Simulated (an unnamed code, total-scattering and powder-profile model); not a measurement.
**The PDF of Ba3V**

Space group P-6m2 (no. 187), a = 4.1491 Å, c = 12.0063 Å.

```csv
site,atom,x,y,z
2i,Ba,2/3,1/3,0.3021
1a,Ba,0,0,0
1b,V,0,0,1/2
```

The structure is made up (other elements in a known structure type) and was relaxed with DFT (PBEsol) in that symmetry; it need not be stable.

G(r) = 4πr[ρ(r) − ρ₀] is calculated in real space: each pair gives a Gaussian of variance (Ui + Uj)(1 − δ₂/r² + Qbroad²r²) and weight bi bj/⟨b⟩², damped by exp(−(Qdamp r)²/2) and cut at Qmax. Settings: X-ray weights (bi = Z), Uiso Ba 0.0089, V 0.0148 Å², Qmax 22 Å⁻¹, Qdamp 0.02 Å⁻¹, Qbroad 0 Å⁻¹, δ₂ 2.5 Å², r up to 15.0 Å.

Q: Where are the maxima of G(r), and which pairs make the first ones?

| maximum (Å) | G (Å⁻²) | heaviest pairs near it |
| --- | --- | --- |
| 3.37 | 0.5 | Ba–V 3.374 Å, 2 per Ba on average |
| 4.20 | 5.0 | Ba–Ba 4.149 Å, 6 per Ba on average |

Weights bi bj/⟨b⟩² an atom pair: Ba–Ba 1.38, Ba–V 0.56, V–V 0.23.

Maxima of clear prominence from the shortest distance on, r in Å (G in Å⁻²): 3.37 (0.5), 4.20 (5.0), 5.34 (-0.6), 6.03 (0.8), 7.26 (5.0), 8.33 (1.6), 9.42 (1.7), 10.27 (0.8), 11.00 (3.7), 12.00 (1.3), 12.64 (2.4), 13.23 (1.5), 13.92 (0.5), 14.56 (0.8).

Partial contributions at the maxima (each with its share of the baseline):

| r (Å) | Ba-Ba | Ba-V | V-V |
| --- | --- | --- | --- |
| 3.40 | -0.7 | 1.2 | 0.0 |
| 4.20 | 5.0 | -0.3 | 0.2 |
| 5.30 | -1.1 | 0.5 | 0.0 |
| 6.00 | 0.9 | -0.1 | 0.0 |
| 7.30 | 3.9 | 0.8 | 0.1 |
| 8.30 | 1.9 | -0.5 | 0.1 |
| 9.40 | 1.3 | 0.4 | 0.0 |
| 10.30 | 0.6 | 0.2 | 0.0 |
| 11.00 | 4.0 | -0.4 | 0.1 |
| 12.00 | 1.9 | -0.5 | 0.0 |
| 12.60 | 1.6 | 0.6 | 0.1 |
| 13.20 | 2.0 | -0.5 | -0.1 |

Cost of the run (unnamed code, cell relaxation, PBEsol, spin-polarised, Ba3V, 4 atoms, k-mesh 8×8×2, cutoff 420 eV): 44 s of wall time on 4 threads of Arm Neoverse V2, shared host.

[Logs are printed without paths, hosts, clocks, repeated set-up lines and the standing remarks that a program may print on its own settings, such as how far it seeks lower states.]

[A formula made up here can match a known compound.]
